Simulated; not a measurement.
# N on Ta(110): change of the work function, part 3 of 5

Aim: the work function of Ta(110) at several coverages of N (hollow site), and the dipole that each adsorbate carries.

Plane-wave DFT, PBEsol, built-in PAW (the session's first sound run).

So far, work function, upper face (eV): step 2 (the clean slab) 4.82; step 3 (37 atoms, coverage 0.111 ML, cell 3x3) 4.75.

### Step 4. Adsorbate added, k-mesh 6×6×1, coverage 0.25 ML

System of this step: Ta16N (N/Ta(110)). The cell holds 17 atoms: 16 Ta and 1 N. Cell: a = 5.733 Å, b = 5.733 Å, c = 26.638 Å, α = 90.0°, β = 90.0°, γ = 70.5°. Vacuum lies along c.

Another coverage, to see how the dipoles act on each other as their distance changes.

Contents of input.yaml:

```yaml
crystal:
  lattice:
    - [4.6810468914, -3.31, 0.0]
    - [4.6810468914, 3.31, 0.0]
    - [0.0, 0.0, 26.6376893852]
  atoms:
    - { symbol: Ta, position: [0.0, 0.0, 0.3378671427] }
    - { symbol: Ta, position: [0.25, 0.25, 0.4257322504] }
    - { symbol: Ta, position: [0.0, 0.0, 0.5117699861] }
    - { symbol: Ta, position: [0.25, 0.25, 0.594194914] }
    - { symbol: Ta, position: [0.0, 0.5, 0.3378671427] }
    - { symbol: Ta, position: [0.25, 0.75, 0.4257322504] }
    - { symbol: Ta, position: [0.0, 0.5, 0.5117699861] }
    - { symbol: Ta, position: [0.25, 0.75, 0.594194914] }
    - { symbol: Ta, position: [0.5, 0.0, 0.3378671427] }
    - { symbol: Ta, position: [0.75, 0.25, 0.4257322504] }
    - { symbol: Ta, position: [0.5, 0.0, 0.5117699861] }
    - { symbol: Ta, position: [0.75, 0.25, 0.594194914] }
    - { symbol: Ta, position: [0.5, 0.5, 0.3378671427] }
    - { symbol: Ta, position: [0.75, 0.75, 0.4257322504] }
    - { symbol: Ta, position: [0.5, 0.5, 0.5117699861] }
    - { symbol: Ta, position: [0.75, 0.75, 0.594194914] }
    - { symbol: "N", position: [0.42, 0.42, 0.6621328573] }
kpoints:
  mp_grid: { grid: [6, 6, 1] }
hamiltonian:
  xc: pbesol
scf:
  occupations: { method: fermi_dirac, width: 0.1 }
  convergence: { dr2_threshold: 1.0e-08 }
efield:
  axis: 3
  dipole_correction: true
  ramp_position: 0.97
  ramp_width: 0.06
relax:
  f_tol: 0.02
  max_steps: 60
  constraints: [{ sites: [0, 1, 4, 5, 8, 9, 12, 13] }]
output:
  bader: true
  dos: { projected: true, e_range: [-8, 4] }
  write_potential: true
  write_density: true
  volumetric_format: npy
  elf: true
```

The run is started by

```console
dft run input.yaml --threads 4 --pin off --max-ram 12288MiB --backend cpu --events-out ev --progress --plain --runs-dir out
```

Numbers of over 12 decimals in the logs are rounded to 6 here.

The log of the run:

```text
[...]
Crystal: 17 atoms, lattice volume = 825.463 Å³
Basis set: ecut = 420 eV, 16185 PW (Γ), exchange–correlation on 80×80×360 points (8 copies of the dense FFT grid, shifted against one another)
Bands: 128, of which v1, the nominal top of the filled ones, is band 107 counted from 1 (106 counted from 0)
Symmetry: 2 space group operations
[...]
k-points: 13 of 36 (time reversal used)
[...]
SCF iter   1: F=—  HF=-157272.012114 eV  |F-HF|=—  |Δ(HF+E_count)|=         —  Δρ=1.14e-2  dr2=1.11e1  ethr=1.77e-3  p=-0.197 e·Å  D=-4.32e-2 V/Å  ΔV_dip=1.15 eV  dr2_dipole=5.77e-2  V_vac-E_F(+/−)=6.35/5.20 eV  ⟨swp⟩=10.0  Hψ=8414  notcnv=0
[...]
SCF iter   9: F=-157271.619903 eV  HF=-157271.619903 eV  |F-HF|=5.99e-8  |Δ(HF+E_count)|=   1.39e-7  Δρ=9.96e-7  dr2=9.87e-9  ethr=4.69e-12  p=-0.197 e·Å  D=-4.32e-2 V/Å  ΔV_dip=1.15 eV  dr2_dipole=6.79e-11  V_vac-E_F(+/−)=6.04/4.89 eV  ⟨swp⟩=12.1  Hψ=14470  notcnv=0
SCF 1 converged in 9 iterations: F = -157271.619903 eV  dr2 = 9.87e-9
[...]
relax step   1: F+E_penalty+E_count = -157271.61990315 eV  Δ(F+E_penalty+E_count) = +0.000e0 eV  max|allowed force component| = 5.699e0 eV/Å  Δτ_max = 0.0000 Å  (9 SCF iters, accepted)
[...]
SCF iter   9: F=-157273.287246 eV  HF=-157273.287246 eV  |F-HF|=2.81e-8  |Δ(HF+E_count)|=   5.23e-8  Δρ=6.26e-7  dr2=7.70e-9  ethr=4.69e-12  p=-0.124 e·Å  D=-2.73e-2 V/Å  ΔV_dip=0.73 eV  dr2_dipole=9.79e-10  V_vac-E_F(+/−)=5.62/4.89 eV  ⟨swp⟩=12.6  Hψ=14648  notcnv=0
SCF 2 converged in 9 iterations: F = -157273.287246 eV  dr2 = 7.70e-9
[...]
relax step   2: F+E_penalty+E_count = -157273.28724579 eV  Δ(F+E_penalty+E_count) = -1.667e0 eV  max|allowed force component| = 5.226e0 eV/Å  Δτ_max = 0.1949 Å  (9 SCF iters, accepted)
[...]
SCF iter  10: F=-157274.430729 eV  HF=-157274.430729 eV  |F-HF|=5.73e-9  |Δ(HF+E_count)|=   2.27e-8  Δρ=2.46e-7  dr2=9.97e-10  ethr=4.69e-12  p=-0.046 e·Å  D=-1.01e-2 V/Å  ΔV_dip=0.27 eV  dr2_dipole=1.76e-11  V_vac-E_F(+/−)=5.16/4.89 eV  ⟨swp⟩=10.0  Hψ=11415  notcnv=0
SCF 3 converged in 10 iterations: F = -157274.430729 eV  dr2 = 9.97e-10
relax step   3: F+E_penalty+E_count = -157274.43072904 eV  Δ(F+E_penalty+E_count) = -1.143e0 eV  max|allowed force component| = 2.961e0 eV/Å  Δτ_max = 0.1950 Å  (10 SCF iters, accepted)
[...]
relax step   4: F+E_penalty+E_count = -157274.92198119 eV  Δ(F+E_penalty+E_count) = -4.913e-1 eV  max|allowed force component| = 7.613e-1 eV/Å  Δτ_max = 0.1948 Å  (9 SCF iters, accepted)
[...]
relax step   5: F+E_penalty+E_count = -157274.99710470 eV  Δ(F+E_penalty+E_count) = -7.512e-2 eV  max|allowed force component| = 3.218e-1 eV/Å  Δτ_max = 0.1916 Å  (9 SCF iters, accepted)
[...]
relax step   6: F+E_penalty+E_count = -157275.01966083 eV  Δ(F+E_penalty+E_count) = -2.256e-2 eV  max|allowed force component| = 1.679e-1 eV/Å  Δτ_max = 0.0986 Å  (9 SCF iters, accepted)
[...]
relax step   7: F+E_penalty+E_count = -157275.02379528 eV  Δ(F+E_penalty+E_count) = -4.134e-3 eV  max|allowed force component| = 4.452e-2 eV/Å  Δτ_max = 0.0351 Å  (8 SCF iters, accepted)
SCF iter   1: F=—  HF=-157275.024932 eV  |F-HF|=—  |Δ(HF+E_count)|=         —  Δρ=3.96e-4  dr2=2.41e-3  ethr=9.66e-6  p=0.014 e·Å  D=3.16e-3 V/Å  ΔV_dip=-0.08 eV  dr2_dipole=1.73e-5  V_vac-E_F(+/−)=4.80/4.89 eV  ⟨swp⟩=2.5  Hψ=2715  notcnv=0
[...]
SCF iter   7: F=-157275.024142 eV  HF=-157275.024142 eV  |F-HF|=1.06e-8  |Δ(HF+E_count)|=   3.70e-8  Δρ=3.07e-7  dr2=1.46e-9  ethr=4.69e-12  p=0.015 e·Å  D=3.20e-3 V/Å  ΔV_dip=-0.09 eV  dr2_dipole=1.76e-11  V_vac-E_F(+/−)=4.80/4.89 eV  ⟨swp⟩=12.2  Hψ=13076  notcnv=0
SCF 8 converged in 7 iterations: F = -157275.024142 eV  dr2 = 1.46e-9
relax step   8: F+E_penalty+E_count = -157275.02414184 eV  Δ(F+E_penalty+E_count) = -3.466e-4 eV  max|allowed force component| = 1.178e-2 eV/Å  Δτ_max = 0.0100 Å  (7 SCF iters, accepted)
[...]
WARN: The input density's exchange-correlation potential varies sharply where the density is thin. Do not read a vacuum level from v_tot or v_xc, or from such a field of the output density. On a cell that repeats whose density bears no net charge and no dipole along the vacuum's axis use v_es (v_loc + v_h of the components); under efield.dipole_correction with no amplitude use v_es + v_field, which holds any external [...]
SCF converged after 7 iterations
Free energy (F): -157275.024142 eV
[...]
Internal energy: -157274.356707 eV  (E = F + TS)
E sigma→0 (E₀):  -157274.690424 eV
Entropy (-TS):   -0.667435 eV (-39.261 meV/atom)
Fermi energy:    3.574346 eV
Dipole field:    D = 0.003207 V/Å  (p = 0.014631 e·Å, saw-weighted, corrected)
Work function:   Φ+ = 4.8025 eV   Φ− = 4.8880 eV
[...]
--- Forces (eV/Å), atoms counted from 1 ---
  atom   1  Ta     0.05403060     0.00000000     0.67375742
  atom   2  Ta    -0.13632997     0.00000000    -0.59040444
  atom   3  Ta     0.00234243     0.00000000     0.00240264
  atom   4  Ta     0.00274674     0.00000000     0.00383892
  atom   5  Ta    -0.00111074     0.06593145     0.69284604
  atom   6  Ta     0.03268156     0.03315787    -0.74826191
  atom   7  Ta     0.00086145    -0.00404787    -0.00358977
  atom   8  Ta    -0.00657682    -0.00221251     0.00199943
  atom   9  Ta    -0.00111074    -0.06593145     0.69284604
  atom  10  Ta     0.03268156    -0.03315787    -0.74826191
  atom  11  Ta     0.00086145     0.00404787    -0.00358977
  atom  12  Ta    -0.00657682     0.00221251     0.00199943
  atom  13  Ta    -0.03727378     0.00000000     0.77440819
  atom  14  Ta     0.06117195     0.00000000    -0.75846996
  atom  15  Ta     0.00385075     0.00000000     0.01177943
  atom  16  Ta    -0.00179401     0.00000000     0.00412785
  atom  17  N     -0.00045358     0.00000000    -0.00742529
  max |Σ_I F_I| component: 2.37e-6 eV/Å
--- Band table (eV; the first three rows and the last of 13) ---
  k-point 0: bands = [... 103 lower, 3.7271, 3.8408, 4.0009, 4.1617, 4.2457, 4.5301, 4.6881, 4.8245, ... 17 higher]
  k-point 1: bands = [... 103 lower, 3.5424, 3.6860, 3.7755, 3.9605, 4.1151, 4.3426, 4.3831, 4.4173, ... 17 higher]
  k-point 2: bands = [... 103 lower, 3.2511, 3.3509, 3.3940, 3.4893, 3.5384, 3.5682, 3.7456, 3.8738, ... 17 higher]
  k-point 12: bands = [... 103 lower, 3.3654, 3.6868, 3.7030, 3.7514, 3.7978, 3.8798, 3.9192, 3.9983, ... 17 higher]
--- Relaxed structure (8 steps of the walk, 8 accepted, 0 SCFs on fresh bases) ---
  F+E_penalty+E_count = -157275.02414184 eV   max|allowed force component| = 1.178e-2 eV/Å
  atoms:
    - { symbol: Ta, position: [0.0, 0.0, 0.3378671427] }
    - { symbol: Ta, position: [0.25, 0.25, 0.425732] }
    - { symbol: Ta, position: [-0.00249338, -0.00249338, 0.512294] }
    - { symbol: Ta, position: [0.227674, 0.227674, 0.599206] }
    - { symbol: Ta, position: [0.0, 0.5, 0.3378671427] }
    - { symbol: Ta, position: [0.250000, 0.75, 0.425732] }
    - { symbol: Ta, position: [-0.00152932, 0.495804, 0.512353] }
    - { symbol: Ta, position: [0.249641, 0.727049, 0.597180] }
    - { symbol: Ta, position: [0.5, 0.0, 0.3378671427] }
    - { symbol: Ta, position: [0.75, 0.250000, 0.425732] }
    - { symbol: Ta, position: [0.495804, -0.00152932, 0.512353] }
    - { symbol: Ta, position: [0.727049, 0.249641, 0.597180] }
    - { symbol: Ta, position: [0.5, 0.5, 0.3378671427] }
    - { symbol: Ta, position: [0.75, 0.75, 0.425732] }
    - { symbol: Ta, position: [0.497919, 0.497919, 0.509829] }
    - { symbol: Ta, position: [0.745750, 0.745750, 0.592182] }
    - { symbol: N, position: [0.414345, 0.414345, 0.634737] }
--- Bader charges: 17 sites ---
  site symbol  charge [e]  shift [e]
     0     Ta     -0.0947     0.0000
     1     Ta      0.1146     0.0000
     2     Ta      0.0752     0.0000
     3     Ta      0.3932     0.0014
     4     Ta     -0.1005     0.0000
     5     Ta      0.0809     0.0000
     6     Ta      0.0907     0.0000
     7     Ta      0.3935     0.0013
     8     Ta     -0.1005     0.0000
     9     Ta      0.0809     0.0000
    10     Ta      0.0908     0.0000
    11     Ta      0.3935     0.0013
    12     Ta     -0.0963     0.0000
    13     Ta      0.0891     0.0000
    14     Ta      0.0600     0.0000
    15     Ta     -0.0342     0.0000
    16      N     -1.4362     0.0039
  estimated error of the sums over rays = 8.7e-4 e
```

Wall time 7.6 min (4 threads of Arm Neoverse V1, shared host); peak memory 2.9 GiB.

Relaxation path:

```tsv
step	energy less that of the first step (eV)	largest force component (eV/Å)
1	0.0000	5.6992
2	-1.6673	5.2259
3	-2.8108	2.9607
4	-3.3021	0.7613
5	-3.3772	0.3218
6	-3.3998	0.1679
7	-3.4039	0.0445
8	-3.4042	0.0118
```

Forces are held to the 2 operations that the run works with; a distortion that breaks them can't arise in this run.

The atoms that moved most (Å):

```tsv
atom	dx	dy	dz	length
N17	-0.053	0.000	-0.730	0.732
Ta4	-0.209	0.000	0.133	0.248
Ta12	-0.109	0.075	0.080	0.154
Ta8	-0.109	-0.075	0.080	0.154
Ta16	-0.040	0.000	-0.054	0.067
Ta15	-0.019	0.000	-0.052	0.055
Ta7	-0.027	-0.009	0.016	0.032
Ta11	-0.027	0.009	0.016	0.032
```

The relaxed structure:

```xyz
17
Lattice="4.6810 -3.3100 0.0000 4.6810 3.3100 0.0000 0.0000 0.0000 26.6377" Properties=species:S:1:pos:R:3
Ta    0.0000    0.0000    9.0000
Ta    2.3405    0.0000   11.3405
Ta   -0.0233    0.0000   13.6463
Ta    2.1315    0.0000   15.9615
Ta    2.3405    1.6550    9.0000
Ta    4.6810    1.6550   11.3405
Ta    2.3137    1.6462   13.6479
Ta    4.5719    1.5802   15.9075
Ta    2.3405   -1.6550    9.0000
Ta    4.6810   -1.6550   11.3405
Ta    2.3137   -1.6462   13.6479
Ta    4.5719   -1.5802   15.9075
Ta    4.6810    0.0000    9.0000
Ta    7.0216    0.0000   11.3405
Ta    4.6616    0.0000   13.5807
Ta    6.9818    0.0000   15.7744
N     3.8791    0.0000   16.9079
```

This step gave:

* energy at zero smearing: -157274.6904 eV
* work function, upper face: 4.803 eV
* work function, lower face: 4.888 eV
* dipole along the normal: 0.01463 e·Å
* step between the vacuum levels: -0.08543 eV

The density of states has structure finer than the step of the table below, so its rows give means over 0.25 eV, whole bins alone (the curve runs from -8 to 1.98 eV). Peaks (eV: height): -1.500: 38.5, -1.440: 50.4, -1.140: 31.5, -1.080: 31.0, -1.020: 32.9, -0.840: 31.8, -0.600: 33.0.

Density of states against energy, zero at the Fermi level; means over each step:

```tsv
energy (eV)	density of states (states/eV a cell)
-7.75	0
-7.50	0.115
-7.25	0.907
-7.00	0.911
-6.75	1.02
-6.50	1.09
-6.25	1.45
-6.00	2.66
-5.75	3.40
-5.50	2.82
-5.25	4.45
-5.00	5.70
-4.75	9.66
-4.50	7.84
-4.25	9.36
-4.00	10.1
-3.75	10.9
-3.50	10.5
-3.25	12.3
-3.00	17.0
-2.75	14.1
-2.50	12.0
-2.25	10.2
-2.00	11.6
-1.75	9.52
-1.50	28.8
-1.25	26.8
-1.00	24.0
-0.75	24.2
-0.50	25.2
-0.25	24.0
0.00	20.2
0.25	17.9
0.50	12.2
0.75	10.1
1.00	12.4
1.25	10.7
1.50	10.5
1.75	11.8
```

Projected DOS per atom over height of the atomic layer and energy from the Fermi level. Layers: Ta4 Ta4 Ta4 Ta4 N from below.

Ten even steps from '_' (0.00 states/eV) to '@' (2.47 states/eV), each cell a mean:
```
==....--__
::....--..
--....--__
==::::--..
**==--++__
%%++==++__
**++++++__
**####++__
::::::--..
::::::::..
----==--..
--==--::..
::----....
..::::::++
......::@@
____..::**
________..
__________
__________
__________
__________
__________
```
Columns: height of the atomic layer (Å) from 9 to 16.9 (not evenly spaced); rows upwards: energy from the Fermi level (eV) from -7.96 to 1.95.

Electrostatic potential energy in the ca plane at fractional y = 0.000, with atoms of Ta within 0.2 Å of it. With pseudopotentials it is smooth inside the atoms' cores, unlike the true potential.

Ten even steps from '0' (-58 eV) to '9' (8 eV), each cell a mean:
```
20026899999862002689999999999999999999999999
53357999999975335899999999999999999999999999
87789999899998778999989999999999999999999999
98899999889999889999889999999999999999999999
87789999899998778999889999999999999999999999
53357999999975336899999999999999999999999999
20026899999862003689999999999999999999999999
10015899999851001689999999999999999999999999
41136899999863114789999999999999999999999999
75578999999986557899888999999999999999999999
88889999899998888999888999999999999999999999
88889999899998888999888999999999999999999999
75578999999987667899999999999999999999999999
41136899999873114799999999999999999999999999
10015899999851001689999999999999999999999999
```
Columns run along c (16.0 Å, from fractional 0.32 to 0.92 of the cell; values clipped at the 3rd and 97th percentile), rows up along a (5.7 Å). Atoms in or near the plane, at fractional coordinates: Ta at (0.34, 0.00), Ta at (0.51, 0.00), Ta at (0.34, 0.50), Ta at (0.51, 0.50).

Valence density in the ca plane at fractional y = 0.000, with atoms of Ta within 0.2 Å of it. It is the smooth field of the valence electrons, not physical close to the nuclei.

Ten even steps from '0' (0.0 e/Å³) to '9' (4.3 e/Å³), each cell a mean:
```
79972000000027997100000000000000000000000000
25531000000013663000000000000000000000000000
01100000000000110000000000000000000000000000
00000000000000000000000000000000000000000000
01100000000000110000000000000000000000000000
35631000000013552000000000000000000000000000
79972000000027996100000000000000000000000000
89982000000028998200000000000000000000000000
58851000000015985100000000000000000000000000
13310000000001331000000000000000000000000000
00000000000000000000000000000000000000000000
00000000000000000000000000000000000000000000
12310000000001221000000000000000000000000000
58851000000015884100000000000000000000000000
89982000000028998200000000000000000000000000
```
Columns run along c (16.0 Å, from fractional 0.32 to 0.92 of the cell), rows up along a (5.7 Å). Atoms in or near the plane, at fractional coordinates: Ta at (0.34, 0.00), Ta at (0.51, 0.00), Ta at (0.34, 0.50), Ta at (0.51, 0.50).

ELF in the ca plane at fractional y = 0.000, with atoms of Ta within 0.2 Å of it. It is the smooth field of the valence electrons, not physical close to the nuclei.

Values, 8 rows by 16 columns, each cell a mean:
```
0.57 0.43 0.44 0.40 0.38 0.57 0.36 0.45 0.49 0.40 0.10 0.01 0.00 0.00 0.00 0.00
0.32 0.36 0.39 0.38 0.40 0.29 0.44 0.37 0.37 0.27 0.05 0.00 0.00 0.00 0.00 0.00
0.39 0.34 0.40 0.37 0.36 0.35 0.39 0.37 0.40 0.22 0.03 0.00 0.00 0.00 0.00 0.00
0.52 0.47 0.47 0.41 0.41 0.51 0.38 0.42 0.42 0.21 0.03 0.00 0.00 0.00 0.00 0.00
0.57 0.43 0.45 0.40 0.39 0.57 0.37 0.40 0.40 0.24 0.04 0.00 0.00 0.00 0.00 0.00
0.32 0.37 0.39 0.38 0.40 0.30 0.44 0.31 0.42 0.31 0.05 0.00 0.00 0.00 0.00 0.00
0.38 0.34 0.40 0.38 0.36 0.36 0.40 0.37 0.51 0.40 0.08 0.01 0.00 0.00 0.00 0.00
0.51 0.47 0.46 0.42 0.41 0.50 0.39 0.56 0.63 0.48 0.11 0.01 0.00 0.00 0.00 0.00
```
Columns run along c (16.0 Å, from fractional 0.32 to 0.92 of the cell), rows up along a (5.7 Å). Atoms in or near the plane, at fractional coordinates: Ta at (0.34, 0.00), Ta at (0.51, 0.00), Ta at (0.34, 0.50), Ta at (0.51, 0.50).

The relaxation took 8 steps and lowered the energy by 3.4 eV; the largest force on the free atoms ends at 0.012 eV/Å.

By hand: a sheet of dipoles makes a step −p/(ε₀A) in the electron's potential. With e/ε₀ = 180.95 V·Å, p = 0.01463 e·Å and A = 30.99 Å², that is −180.95 × (0.01463) / 30.99 = -0.085 eV, and the two vacuum levels of the run differ by -0.085 eV.

The covered face has 4.80 eV, -0.02 eV against the clean one; the bare back face has moved by -0.03 eV, a measure of how thin the slab is.

### Step 5. Adsorbate added, k-mesh 6×6×1, coverage 0.5 ML

System of this step: Ta8N (N/Ta(110)). The cell holds 18 atoms: 16 Ta and 2 N. Its edges and angles: a = 5.733 Å, b = 5.733 Å, c = 26.638 Å, α = 90.0°, β = 90.0°, γ = 70.5°. Vacuum lies along c.

Another coverage, to see how the dipoles act on each other as their distance changes.

Edit input.yaml of step 4 so:

```diff
@@ -23,2 +23,3 @@
     - { symbol: "N", position: [0.42, 0.42, 0.6621328573] }
+    - { symbol: "N", position: [0.92, 0.92, 0.6621328573] }
 kpoints:
@@ -45,2 +46 @@
   volumetric_format: npy
-  elf: true
```

The log of the run:

```text
[...]
Crystal: 18 atoms, lattice volume = 825.463 Å³
Basis set: ecut = 420 eV, 16185 PW (Γ), exchange–correlation on 80×80×360 points (8 copies of the dense FFT grid, shifted against one another)
Bands: 131, of which v1, the nominal top of the filled ones, is band 109 counted from 1 (108 counted from 0)
Symmetry: 4 space group operations
[...]
2     Ta      0.0081     0.0000
     3     Ta      0.4530     0.0007
     4     Ta     -0.1076     0.0000
     5     Ta      0.0572     0.0000
     6     Ta      0.1704     0.0000
     7     Ta      0.8268     0.0028
[...]
14     Ta      0.0082     0.0000
    15     Ta      0.4531     0.0007
    16      N     -1.4444     0.0035
    17      N     -1.4444     0.0035
  estimated error of the sums over rays = 8.4e-4 e
[key lines of the parts left out:]
SCF converged after 7 iterations
Free energy (F): -157655.434780 eV
Fermi energy:    3.735869 eV
Dipole field:    D = 0.007422 V/Å  (p = 0.033857 e·Å, saw-weighted, corrected)
Work function:   Φ+ = 4.6918 eV   Φ− = 4.8895 eV
```

Elapsed: 10 min, on 4 threads; peak memory 3 GiB; 39 min of CPU time.

Step by step:

```tsv
step	energy less that of the first step (eV)	largest force component (eV/Å)
1	0.0000	5.6373
2	-3.7222	5.0693
3	-5.9106	2.1227
4	-6.5237	0.5104
5	-6.7175	0.5998
6	-6.7849	0.6041
7	-6.8465	0.1611
8	-6.8558	0.0838
9	-6.8619	0.0438
10	-6.8627	0.0563
11	-6.8632	0.0099
```

Forces are held to the 4 operations that the run works with; a distortion that breaks them can't arise in this run.

The atoms that moved most (Å):

```tsv
atom	dx	dy	dz	length
N18	0.105	0.000	-0.787	0.794
N17	0.105	0.000	-0.787	0.794
Ta16	-0.181	0.000	0.190	0.263
Ta4	-0.181	0.000	0.190	0.263
Ta12	-0.164	0.000	0.041	0.169
Ta8	-0.164	0.000	0.041	0.169
Ta3	-0.020	0.000	-0.103	0.105
Ta15	-0.020	0.000	-0.103	0.105
```

Final coordinates:

```cif
data_structure
_symmetry_space_group_name_H-M 'P 1'
_symmetry_Int_Tables_number 1
_cell_length_a 5.7331
_cell_length_b 5.7331
_cell_length_c 26.6377
_cell_angle_alpha 90.000
_cell_angle_beta 90.000
_cell_angle_gamma 70.529
_cell_volume 825.46
loop_
_atom_site_label
_atom_site_type_symbol
_atom_site_fract_x
_atom_site_fract_y
_atom_site_fract_z
_atom_site_occupancy
Ta1 Ta 0.00000 0.00000 0.33787 1
Ta2 Ta 0.25000 0.25000 0.42573 1
Ta3 Ta 0.99787 0.99787 0.50789 1
Ta4 Ta 0.23064 0.23064 0.60132 1
Ta5 Ta 0.00000 0.50000 0.33787 1
Ta6 Ta 0.25000 0.75000 0.42573 1
Ta7 Ta 0.99605 0.49605 0.51461 1
Ta8 Ta 0.23248 0.73248 0.59575 1
Ta9 Ta 0.50000 0.00000 0.33787 1
Ta10 Ta 0.75000 0.25000 0.42573 1
Ta11 Ta 0.49605 0.99605 0.51461 1
Ta12 Ta 0.73248 0.23248 0.59575 1
Ta13 Ta 0.50000 0.50000 0.33787 1
Ta14 Ta 0.75000 0.75000 0.42573 1
Ta15 Ta 0.49787 0.49787 0.50789 1
Ta16 Ta 0.73064 0.73064 0.60132 1
N17 N 0.43126 0.43126 0.63259 1
N18 N 0.93126 0.93126 0.63259 1
```

The relaxation took 11 steps and lowered the energy by 6.9 eV; the largest force on the free atoms ends at 0.0099 eV/Å.

The covered face has 4.69 eV, -0.13 eV against the clean one; the bare back face has moved by -0.03 eV, a measure of how thin the slab is.

(Part 3 of 5 ends here.)

[Logs are printed without paths, hosts, clocks, repeated set-up lines and the standing remarks that a program may print on its own settings, such as how far it seeks lower states.]

[Hosts, paths, dates, database ids (printed as entryN), source tags and the programs' standing remarks are cut or masked in the printed files.]

[Maps of the electrostatic potential energy from the program leave out the sawtooth potential of an applied field or a dipole correction, so their vacuum need not be flat; planar profiles and work functions include it.]

[The density of states shown here was stored with 400 of the rows of the run's finer table, so its peaks can read low, often by over a quarter, or be missed, and its means over a window can be off by a tenth or more.]
